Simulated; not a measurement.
# CoSi2/Si/NiSi2: the effect of an inserted layer, part 2 of 7

The clean CoSi2/Si/NiSi2 junction against two with a changed interface. The lower electrode is CoSi2 fluorite(111), the upper one NiSi2 fluorite(111); the barrier is Si diamond(111) (whole bilayers). In the first transport cell, after relaxation, the nearest pair of electrode and barrier is Si–Si at 2.38 Å, along the normal, at the lower face and Si–Si at 2.36 Å, along the normal, at the upper one. Added layers are forced onto the same net, whatever their own spacing. All share a net of side 3.79 Å, which strains the lower electrode by +0.0 %, the upper one by -1.3 % and the barrier by -2.0 %, against typed lattice constants near PBE's. The first steps treat the bulk electrodes alone.

PBE DFT, plane waves, PAW files (the session's first sound run).

So far. Step 2 (The strained electrode, electrode CoSi2 fluorite(111)): Little changed from the start: no atom moved by 0.005 Å and no cell edge by 0.1 %.

### 3. Layer spacing of the electrode, electrode NiSi2 fluorite(111)

System of this step: Si2Ni (NiSi2). Symmetry: R-3m, No. 166, trigonal system. Conventional cell: a = 3.790 Å, b = 3.790 Å, c = 9.490 Å, α = 90.00°, β = 90.00°, γ = 120.00°. Nearest to Si lie 4 Ni at 2.33 to 2.37 Å. Nearest to Ni lie 8 Si at 2.33 to 2.37 Å. Farther neighbours are not listed.

The electrode is held to the junction's net and relaxed along the normal; its spacing is used for the ideal lead layers.

The input, input.yaml:

```yaml
crystal:
  lattice:
    - [3.79, 0.0, 0.0]
    - [-1.895, 3.2822362803, 0.0]
    - [0.0, 0.0, 9.4900647171]
  atoms:
    - { symbol: Si, position: [0.0, 0.0, 0.0] }
    - { symbol: Ni, position: [0.3333333333, 0.6666666667, 0.0833333333] }
    - { symbol: Si, position: [0.6666666667, 0.3333333333, 0.1666666667] }
    - { symbol: Si, position: [0.3333333333, 0.6666666667, 0.3333333333] }
    - { symbol: Ni, position: [0.6666666667, 0.3333333333, 0.4166666667] }
    - { symbol: Si, position: [0.0, 0.0, 0.5] }
    - { symbol: Si, position: [0.6666666667, 0.3333333333, 0.6666666667] }
    - { symbol: Ni, position: [0.0, 0.0, 0.75] }
    - { symbol: Si, position: [0.3333333333, 0.6666666667, 0.8333333333] }
kpoints:
  mp_grid: { grid: [12, 12, 3] }
scf:
  occupations: { method: fermi_dirac, width: 0.1 }
  max_iter: 150
hamiltonian:
  xc: pbe
relax:
  f_tol: 0.01
  max_steps: 40
  cell: { fix: [a, b, angles] }
```

Started as:

```console
$ dft run input.yaml --threads 8 --pin off --max-ram 24576MiB --backend cpu --events-out ev --progress --plain --runs-dir out
```

Numbers of over 12 decimals in the logs are rounded to 6 here.

What it wrote:

```text
[...]
Crystal: 9 atoms, lattice volume = 118.053 Å³
Basis set: ecut = 420 eV, 2299 PW (Γ), exchange–correlation on 54×54×128 points (8 copies of the dense FFT grid, shifted against one another)
Bands: 48, of which v1, the nominal top of the filled ones, is band 39 counted from 1 (38 counted from 0)
Symmetry: 36 space group operations
[...]
k-points: 50 of 432
[...]
SCF iter   1: F=—  HF=-21337.205520 eV  |F-HF|=—  |Δ(HF+E_count)|=         —  Δρ=1.04e-2  dr2=9.20e-2  ethr=1.77e-3  ⟨swp⟩=7.8  Hψ=10412  notcnv=0  defer=3
[...]
SCF iter   8: F=-21337.195054 eV  HF=-21337.195054 eV  |F-HF|=8.00e-11  |Δ(HF+E_count)|=   1.48e-7  Δρ=2.65e-6  dr2=1.20e-8  ethr=1.28e-10  ⟨swp⟩=4.2  Hψ=8522  notcnv=0
SCF 1 converged in 8 iterations: F = -21337.195054 eV  dr2 = 1.20e-8
[...]
relax step   1: F+E_penalty+E_count = -21337.19505447 eV  Δ(F+E_penalty+E_count) = +0.000e0 eV  max|allowed force component| = 2.062e-1 eV/Å  Δτ_max = 0.0000 Å  P = +3.974 GPa  Ω = 118.053 Å³  fix = [a, b, alpha, beta, gamma]  reactions: a +5.367, b +5.367 GPa  (8 SCF iters, dr2 threshold 1.00e-7 eV, accepted)
Crystal: 9 atoms, lattice volume = 118.603 Å³
Basis set: ecut = 420 eV, 2323 PW (Γ), exchange–correlation on 54×54×128 points (8 copies of the dense FFT grid, shifted against one another)
[...]
SCF iter   6: F=-21337.208094 eV  HF=-21337.208094 eV  |F-HF|=8.46e-9  |Δ(HF+E_count)|=   2.66e-7  Δρ=9.59e-6  dr2=1.11e-7  ethr=1.07e-9  ⟨swp⟩=3.0  Hψ=9299  notcnv=0
SCF 2 converged in 6 iterations: F = -21337.208094 eV  dr2 = 1.11e-7
relax step   2: F+E_penalty+E_count = -21337.20809444 eV  Δ(F+E_penalty+E_count) = -1.304e-2 eV  max|allowed force component| = 1.312e-1 eV/Å  Δτ_max = 0.0104 Å  P = +3.233 GPa  Ω = 118.603 Å³  energy of the carried Pulay correction = -1.623e-4 eV  fix = [a, b, alpha, beta, gamma]  reactions: a +4.657, b +4.657 GPa  (6 SCF iters, dr2 threshold 9.00e-7 eV, accepted)
Crystal: 9 atoms, lattice volume = 119.117 Å³
Basis set: ecut = 420 eV, 2349 PW (Γ), exchange–correlation on 54×54×128 points (8 copies of the dense FFT grid, shifted against one another)
[...]
SCF iter   6: F=-21337.214917 eV  HF=-21337.214917 eV  |F-HF|=3.43e-8  |Δ(HF+E_count)|=   3.25e-7  Δρ=9.82e-6  dr2=1.33e-7  ethr=1.15e-9  ⟨swp⟩=4.0  Hψ=8355  notcnv=0
SCF 3 converged in 6 iterations: F = -21337.214917 eV  dr2 = 1.33e-7
relax step   3: F+E_penalty+E_count = -21337.21491735 eV  Δ(F+E_penalty+E_count) = -6.823e-3 eV  max|allowed force component| = 4.970e-3 eV/Å  Δτ_max = 0.0156 Å  P = +2.560 GPa  Ω = 119.117 Å³  energy of the carried Pulay correction = -3.132e-4 eV  fix = [a, b, alpha, beta, gamma]  reactions: a +3.835, b +3.835 GPa  (6 SCF iters, dr2 threshold 9.00e-7 eV, accepted)
Basis set: ecut = 420 eV, 2349 PW (Γ), exchange–correlation on 54×54×144 points (8 copies of the dense FFT grid, shifted against one another)
[...]
SCF iter   6: F=-21337.215221 eV  HF=-21337.215221 eV  |F-HF|=7.28e-12  |Δ(HF+E_count)|=  6.58e-10  Δρ=1.24e-7  dr2=9.94e-12  ethr=1.00e-12  ⟨swp⟩=4.3  Hψ=8539  notcnv=0
SCF 4 converged in 6 iterations: F = -21337.215221 eV  dr2 = 9.94e-12
relax step   4: F+E_penalty+E_count = -21337.21522115 eV  Δ(F+E_penalty+E_count) = -3.038e-4 eV  max|allowed force component| = 5.033e-3 eV/Å  Δτ_max = 0.0000 Å  P = +2.561 GPa  Ω = 119.117 Å³  fix = [a, b, alpha, beta, gamma]  reactions: a +3.836, b +3.836 GPa  stress off target by 1.30e-2 GPa on what of the cell is left free  SCF on the basis re-selected at this cell (its energy is not comparable with the rows above)  (6 SCF iters)
basis re-selected at this cell: Δ(F+E_penalty+E_count) = -3.038e-4 eV, ΔP = +0.001 GPa vs the last step (what re-selecting the basis moved, of the pressure what is left beyond the Pulay correction that the steps carried, after the strain that the cell walked since its last selection, with what the two solves' SCF thresholds leave and, on support functions, any second-order correction that the steps lacked; it is no measure of the basis error at this ecutwfc). The dense FFT grid was sized anew with the basis: this SCF ran on 27×27×72 points, the steps before it on 27×27×64, so part of this shift can come from that change (see relax.cell in the input reference). [rest of the remark cut]
SCF converged after 6 iterations
Free energy (F): -21337.215221 eV
[...]
Internal energy: -21337.129131 eV  (E = F + TS)
E sigma→0 (E₀):  -21337.172176 eV
Entropy (-TS):   -0.086090 eV (-9.566 meV/atom)
Fermi energy:    13.165956 eV
[...]
--- Forces (eV/Å), atoms counted from 1 ---
  atom   1  Si     0.00000000    -0.00000000    -0.00503322
  atom   2  Ni     0.00000000     0.00000000     0.00000000
  atom   3  Si     0.00000000     0.00000000     0.00503322
  atom   4  Si     0.00000000     0.00000000    -0.00503322
  atom   5  Ni    -0.00000000     0.00000000     0.00000000
  atom   6  Si    -0.00000000     0.00000000     0.00503322
  atom   7  Si    -0.00000000     0.00000000    -0.00503322
  atom   8  Ni    -0.00000000    -0.00000000    -0.00000000
  atom   9  Si     0.00000000     0.00000000     0.00503322
  max |Σ_I F_I| component: 7.40e-17 eV/Å
--- Stress (GPa, compression-positive) ---
        3.835706      -0.000000      -0.000000
       -0.000000       3.835706      -0.000000
       -0.000000      -0.000000       0.013019
  P = ⅓ Tr σ = 2.5615 GPa (25.615 kbar)
--- Relaxed structure (3 steps of the walk, 3 accepted, 1 SCFs on fresh bases) ---
[...]
cell:  # Å, volume = 119.1171 Å³
    - [3.790000, 0, 0]
    - [-1.895000, 3.282236, 0]
    - [0, 0, 9.575581]
  atoms:
    - { symbol: Si, position: [-7.595085642787989e-19, 0, -0.00273207] }
    - { symbol: Ni, position: [0.333333, 0.666667, 0.083333] }
    - { symbol: Si, position: [0.666667, 0.333333, 0.169399] }
    - { symbol: Si, position: [0.333333, 0.666667, 0.330601] }
    - { symbol: Ni, position: [0.666667, 0.333333, 0.416667] }
    - { symbol: Si, position: [7.595085642787988e-19, 0, 0.502732] }
    - { symbol: Si, position: [0.666667, 0.333333, 0.663935] }
    - { symbol: Ni, position: [0, 0, 0.75] }
    - { symbol: Si, position: [0.333333, 0.666667, 0.836065] }
```

Wall time 7 s (8 threads of Arm Neoverse V2, shared host); peak memory 0.74 GiB.

This run has no spin polarisation, although Ni can carry a moment.

The steps of the relaxation:

```csv
step,energy less that of the first step (eV),largest force component (eV/Å),pressure (GPa),volume (Å³)
1,0.0000,0.2062,3.97,118.05
2,-0.0130,0.1312,3.23,118.60
3,-0.0199,0.0050,2.56,119.12
4*,-0.0202,0.0050,2.56,119.12
```

Relaxation steps marked * repeat the geometry before them on a plane-wave basis chosen anew for their cell, so energy and pressure can jump there.

Forces are held to the 36 operations that the run works with; a distortion that breaks them can't arise in this run.

```csv
"conventional cell, symmetrised",before,after,change
a (Å),3.790,3.790,-0.0 %
b (Å),3.790,3.790,-0.0 %
c (Å),9.490,9.576,+0.9 %
volume (Å³/atom),13.12,13.24,+0.9 %
```

The atoms that moved most (Å, as changes of fractional coordinates times the final cell):

```csv
atom,dx,dy,dz,length
Si9,0.000,0.000,0.026,0.026
Si7,0.000,0.000,-0.026,0.026
Si3,0.000,0.000,0.026,0.026
Si1,0.000,0.000,-0.026,0.026
Si6,0.000,0.000,0.026,0.026
Si4,0.000,0.000,-0.026,0.026
```

Numbers from this step:

```yaml
free_energy: -21337.2152 eV
fermi_energy: 13.17 eV
pressure: 2.561 GPa
```

The relaxation ends with a largest force component of 0.0050 eV/Å.

### 4. Relaxation, 14 atoms

System of this step: CoSi2/Si/NiSi2. The cell holds 14 atoms: 12 Si, 1 Co and 1 Ni. Its edges and angles: a = 3.790 Å, b = 3.790 Å, c = 34.004 Å, α = 90.0°, β = 90.0°, γ = 120.0°. Vacuum lies along c.

Tunnelling depends exponentially on distance, so the interfaces are relaxed first. A short slab in vacuum serves: only the barrier and the layers next to it are taken over, and later cells can add or drop layers in the barrier's middle. The dipole correction removes the field that unlike faces would set up across the vacuum.

The input, input.yaml:

```yaml
crystal:
  lattice:
    - [3.79, 0.0, 0.0]
    - [-1.895, 3.2822362803, 0.0]
    - [0.0, 0.0, 34.0038882583]
  atoms:
    - { symbol: Si, position: [0.33333333, 0.66666667, 0.2352672124] }
    - { symbol: Si, position: [0.0, 0.0, 0.2807715706] }
    - { symbol: Co, position: [0.33333333, 0.66666667, 0.3035237497] }
    - { symbol: Si, position: [0.66666667, 0.33333333, 0.3262759288] }
    - { symbol: Si, position: [0.66666667, 0.33333333, 0.3930330003] }
    - { symbol: Si, position: [0.0, 0.0, 0.4165789452] }
    - { symbol: Si, position: [0.0, 0.0, 0.4872167801] }
    - { symbol: Si, position: [0.33333333, 0.66666667, 0.510762725] }
    - { symbol: Si, position: [0.33333333, 0.66666667, 0.5814005599] }
    - { symbol: Si, position: [0.66666667, 0.33333333, 0.6049465048] }
    - { symbol: Si, position: [0.66666667, 0.33333333, 0.6717035763] }
    - { symbol: Ni, position: [0.0, 0.0, 0.6949608792] }
    - { symbol: Si, position: [0.33333333, 0.66666667, 0.718218182] }
    - { symbol: Si, position: [0.0, 0.0, 0.7647327876] }
kpoints:
  mp_grid: { grid: [8, 8, 1] }
scf:
  occupations: { method: fermi_dirac, width: 0.1 }
  max_iter: 150
hamiltonian:
  xc: pbe
efield:
  axis: 3
  dipole_correction: true
relax:
  f_tol: 0.04
  max_steps: 60
output:
  forces: true
```

What it wrote:

```text
[...]
Crystal: 14 atoms, lattice volume = 422.997 Å³
Basis set: ecut = 420 eV, 8261 PW (Γ), exchange–correlation on 54×54×480 points (8 copies of the dense FFT grid, shifted against one another)
Bands: 56, of which v1, the nominal top of the filled ones, is band 42 counted from 1 (41 counted from 0)
Symmetry: 6 space group operations
[...]
k-points: 10 of 64 (time reversal used)
[...]
SCF iter   1: F=—  HF=-18593.850820 eV  |F-HF|=—  |Δ(HF+E_count)|=         —  Δρ=4.48e-3  dr2=1.18e0  ethr=1.77e-3  p=0.006 e·Å  D=2.56e-3 V/Å  ΔV_dip=-0.09 eV  dr2_dipole=7.44e-1  V_vac-E_F(+/−)=4.81/4.89 eV  ⟨swp⟩=10.8  Hψ=3284  notcnv=0  defer=4
efield: sawtooth ramp at fractional position 0.9500 (placed from the atoms, in the widest stretch of the axis that holds none; the zero of the levels goes with the place), width 0.1000; the density the first Hamiltonian is built on has a dipole p = 0.006 e·Å; the dipole correction subtracts the counter field D = 2.56e-3 V/Å, which shifts the + side's vacuum level by -0.09 eV against the − side's; the planar-averaged density in the ramp window peaks in size at 2.1e-5 e/Å³
[...]
SCF iter   2: F=—  HF=-18593.838065 eV  |F-HF|=—  |Δ(HF+E_count)|=   1.28e-2  Δρ=8.44e-3  dr2=2.36e-1  ethr=1.42e-3  p=-0.014 e·Å  D=-6.19e-3 V/Å  ΔV_dip=0.21 eV  dr2_dipole=5.72e-3  V_vac-E_F(+/−)=5.31/5.10 eV  ⟨swp⟩=2.1  Hψ=763  notcnv=0  defer=20
[...]
SCF iter   7: F=-18593.820390 eV  HF=-18593.820403 eV  |F-HF|=1.31e-5  |Δ(HF+E_count)|=   3.52e-5  Δρ=4.22e-5  dr2=1.80e-5  ethr=4.82e-8  p=-0.006 e·Å  D=-2.48e-3 V/Å  ΔV_dip=0.08 eV  dr2_dipole=1.21e-6  V_vac-E_F(+/−)=5.30/5.22 eV  ⟨swp⟩=4.2  Hψ=2356  notcnv=0
SCF 1 converged in 7 iterations: F = -18593.820390 eV  dr2 = 1.80e-5
[...]
relax step   1: F+E_penalty+E_count = -18593.82038968 eV  Δ(F+E_penalty+E_count) = +0.000e0 eV  max|allowed force component| = 1.054e0 eV/Å  Δτ_max = 0.0000 Å  (7 SCF iters, dr2 threshold 4.00e-5 eV, accepted)
[...]
SCF iter   1: F=—  HF=-18593.985186 eV  |F-HF|=—  |Δ(HF+E_count)|=         —  Δρ=5.67e-3  dr2=5.17e-1  ethr=6.25e-4  p=-0.006 e·Å  D=-2.48e-3 V/Å  ΔV_dip=0.08 eV  dr2_dipole=1.20e-1  V_vac-E_F(+/−)=5.28/5.20 eV  ⟨swp⟩=1.1  Hψ=2193  notcnv=0  defer=17
efield: sawtooth ramp at fractional position 0.9500 (handed on by an earlier solve), width 0.1000; the density the first Hamiltonian is built on has a dipole p = -0.006 e·Å; the dipole correction subtracts the counter field D = -2.48e-3 V/Å, which shifts the + side's vacuum level by +0.08 eV against the − side's; the planar-averaged density in the ramp window peaks in size at 8.9e-6 e/Å³
[...]
SCF iter   2: F=—  HF=-18593.962664 eV  |F-HF|=—  |Δ(HF+E_count)|=   2.25e-2  Δρ=3.67e-3  dr2=8.53e-2  ethr=6.23e-4  p=-0.009 e·Å  D=-3.73e-3 V/Å  ΔV_dip=0.13 eV  dr2_dipole=1.06e-2  V_vac-E_F(+/−)=5.28/5.15 eV  ⟨swp⟩=2.4  Hψ=898  notcnv=0  defer=17
[...]
SCF iter   8: F=-18593.947493 eV  HF=-18593.947500 eV  |F-HF|=6.23e-6  |Δ(HF+E_count)|=   1.12e-6  Δρ=3.89e-5  dr2=9.54e-6  ethr=8.36e-8  p=-0.009 e·Å  D=-3.93e-3 V/Å  ΔV_dip=0.13 eV  dr2_dipole=1.39e-6  V_vac-E_F(+/−)=5.36/5.23 eV  ⟨swp⟩=4.8  Hψ=1851  notcnv=0
SCF 2 converged in 8 iterations: F = -18593.947493 eV  dr2 = 9.54e-6
relax step   2: F+E_penalty+E_count = -18593.94749342 eV  Δ(F+E_penalty+E_count) = -1.271e-1 eV  max|allowed force component| = 4.246e-1 eV/Å  Δτ_max = 0.0978 Å  (8 SCF iters, dr2 threshold 6.94e-5 eV, accepted)
SCF iter   1: F=—  HF=-18593.996705 eV  |F-HF|=—  |Δ(HF+E_count)|=         —  Δρ=3.26e-3  dr2=2.73e-1  ethr=1.92e-3  p=-0.009 e·Å  D=-3.93e-3 V/Å  ΔV_dip=0.13 eV  dr2_dipole=1.19e-1  V_vac-E_F(+/−)=5.34/5.21 eV  ⟨swp⟩=3.6  Hψ=1406  notcnv=0  defer=17
[...]
SCF iter   8: F=-18593.979796 eV  HF=-18593.979802 eV  |F-HF|=6.57e-6  |Δ(HF+E_count)|=   4.97e-6  Δρ=1.92e-5  dr2=5.65e-6  ethr=1.36e-8  p=-0.014 e·Å  D=-5.92e-3 V/Å  ΔV_dip=0.20 eV  dr2_dipole=2.80e-6  V_vac-E_F(+/−)=5.42/5.22 eV  ⟨swp⟩=5.0  Hψ=2035  notcnv=0
SCF 3 converged in 8 iterations: F = -18593.979796 eV  dr2 = 5.65e-6
relax step   3: F+E_penalty+E_count = -18593.97979593 eV  Δ(F+E_penalty+E_count) = -3.230e-2 eV  max|allowed force component| = 7.298e-2 eV/Å  Δτ_max = 0.0607 Å  (8 SCF iters, dr2 threshold 1.13e-5 eV, accepted)
SCF iter   1: F=—  HF=-18593.980685 eV  |F-HF|=—  |Δ(HF+E_count)|=         —  Δρ=2.76e-4  dr2=2.04e-3  ethr=3.05e-5  p=-0.014 e·Å  D=-5.92e-3 V/Å  ΔV_dip=0.20 eV  dr2_dipole=1.95e-3  V_vac-E_F(+/−)=5.42/5.22 eV  ⟨swp⟩=2.6  Hψ=1024  notcnv=0  defer=23
[...]
SCF iter   7: F=-18593.980560 eV  HF=-18593.980560 eV  |F-HF|=9.37e-9  |Δ(HF+E_count)|=   7.96e-8  Δρ=3.08e-6  dr2=6.43e-8  ethr=1.20e-10  p=-0.014 e·Å  D=-6.15e-3 V/Å  ΔV_dip=0.21 eV  dr2_dipole=2.14e-9  V_vac-E_F(+/−)=5.43/5.22 eV  ⟨swp⟩=4.0  Hψ=2375  notcnv=0
SCF 4 converged in 7 iterations: F = -18593.980560 eV  dr2 = 6.43e-8
relax step   4: F+E_penalty+E_count = -18593.98055964 eV  Δ(F+E_penalty+E_count) = -7.637e-4 eV  max|allowed force component| = 3.944e-2 eV/Å  Δτ_max = 0.0064 Å  (7 SCF iters, accepted)
SCF converged after 7 iterations
Free energy (F): -18593.980560 eV
[...]
Internal energy: -18593.768546 eV  (E = F + TS)
E sigma→0 (E₀):  -18593.874553 eV
Entropy (-TS):   -0.212014 eV (-15.144 meV/atom)
Fermi energy:    2.380009 eV
Dipole field:    D = -0.006196 V/Å  (p = -0.014483 e·Å, saw-weighted, corrected)
Work function:   Φ+ = 5.4274 eV   Φ− = 5.2167 eV
Levels:          The Fermi level and band energies are counted from a zero that moves with the ramp; work functions are not
[...]
--- Forces (eV/Å), atoms counted from 1 ---
  atom   1  Si     0.00000000    -0.00000000    -0.01289729
  atom   2  Si    -0.00000000     0.00000000     0.03944158
  atom   3  Co     0.00000000     0.00000000    -0.01991329
  atom   4  Si     0.00000000     0.00000000     0.00137076
  atom   5  Si    -0.00000000     0.00000000    -0.00402470
  atom   6  Si     0.00000000    -0.00000000    -0.00845556
  atom   7  Si    -0.00000000     0.00000000    -0.00140197
  atom   8  Si     0.00000000    -0.00000000     0.00308301
  atom   9  Si    -0.00000000     0.00000000     0.00822240
  atom  10  Si     0.00000000    -0.00000000     0.00215786
  atom  11  Si     0.00000000    -0.00000000    -0.00660631
  atom  12  Ni    -0.00000000     0.00000000    -0.01086913
  atom  13  Si    -0.00000000     0.00000000     0.00944416
  atom  14  Si    -0.00000000     0.00000000     0.00045896
  max |Σ_I F_I| component: 1.05e-5 eV/Å
--- Relaxed structure (4 steps of the walk, 4 accepted, 0 SCFs on fresh bases) ---
  F+E_penalty+E_count = -18593.98055964 eV   max|allowed force component| = 3.944e-2 eV/Å
  atoms:
    - { symbol: Si, position: [0.333333, 0.666667, 0.234966] }
    - { symbol: Si, position: [5.81545393826654e-17, -8.194503279703237e-17, 0.279102] }
    - { symbol: Co, position: [0.333333, 0.666667, 0.300452] }
    - { symbol: Si, position: [0.666667, 0.333333, 0.322456] }
    - { symbol: Si, position: [0.666667, 0.333333, 0.392362] }
    - { symbol: Si, position: [5.81545393826654e-17, -8.194503279703239e-17, 0.416253] }
    - { symbol: Si, position: [5.815453938266538e-17, -8.194503279703239e-17, 0.486011] }
    - { symbol: Si, position: [0.333333, 0.666667, 0.510083] }
    - { symbol: Si, position: [0.333333, 0.666667, 0.579809] }
    - { symbol: Si, position: [0.666667, 0.333333, 0.603956] }
    - { symbol: Si, position: [0.666667, 0.333333, 0.673292] }
    - { symbol: Ni, position: [5.815453938266545e-17, -8.194503279703227e-17, 0.699722] }
    - { symbol: Si, position: [0.333333, 0.666667, 0.722907] }
    - { symbol: Si, position: [5.815453938266538e-17, -8.194503279703227e-17, 0.768023] }
```

The job ended after 8.9 s (8 threads; peak memory 1.3 GiB).

This run has no spin polarisation, although Co and Ni can carry a moment.

Relaxation path:

```csv
step,energy less that of the first step (eV),largest force component (eV/Å)
1,0.0000,1.0537
2,-0.1271,0.4246
3,-0.1594,0.0730
4,-0.1602,0.0394
```

The run keeps the 6 symmetry operations that it works with, so distortions that break them were not tested.

The atoms that moved most (Å):

```csv
atom,dx,dy,dz,length
Ni12,0.000,0.000,0.162,0.162
Si13,0.000,0.000,0.159,0.159
Si4,0.000,0.000,-0.130,0.130
Si14,0.000,0.000,0.112,0.112
Co3,0.000,0.000,-0.104,0.104
Si2,0.000,0.000,-0.057,0.057
Si9,0.000,0.000,-0.054,0.054
Si11,0.000,0.000,0.054,0.054
```

The relaxed structure:

```cif
data_structure
_symmetry_space_group_name_H-M 'P 1'
_symmetry_Int_Tables_number 1
_cell_length_a 3.7900
_cell_length_b 3.7900
_cell_length_c 34.0039
_cell_angle_alpha 90.000
_cell_angle_beta 90.000
_cell_angle_gamma 120.000
_cell_volume 423.00
loop_
_atom_site_label
_atom_site_type_symbol
_atom_site_fract_x
_atom_site_fract_y
_atom_site_fract_z
_atom_site_occupancy
Si1 Si 0.33333 0.66667 0.23497 1
Si2 Si 0.00000 0.00000 0.27910 1
Co3 Co 0.33333 0.66667 0.30045 1
Si4 Si 0.66667 0.33333 0.32246 1
Si5 Si 0.66667 0.33333 0.39236 1
Si6 Si 0.00000 0.00000 0.41625 1
Si7 Si 0.00000 0.00000 0.48601 1
Si8 Si 0.33333 0.66667 0.51008 1
Si9 Si 0.33333 0.66667 0.57981 1
Si10 Si 0.66667 0.33333 0.60396 1
Si11 Si 0.66667 0.33333 0.67329 1
Ni12 Ni 0.00000 0.00000 0.69972 1
Si13 Si 0.33333 0.66667 0.72291 1
Si14 Si 0.00000 0.00000 0.76802 1
```

This step gave:

| Item | Value |
| --- | --- |
| free energy | -18593.9806 eV |
| Fermi energy | 2.380 eV |
| work function, upper face | 5.427 eV |
| work function, lower face | 5.217 eV |
| dipole moment | -0.01448 e·Å |
| dipole field | -0.006196 V/Å |

The largest force component on a free atom ends at 0.039 eV/Å. The work functions of the outer faces are 5.22 and 5.43 eV.

(Continued in part 3 of 7.)

[Logs are printed without paths, hosts, clocks, repeated set-up lines and the standing remarks that a program may print on its own settings, such as how far it seeks lower states.]

[Hosts, paths, dates, database ids (printed as entryN), source tags and the programs' standing remarks are cut or masked in the printed files.]
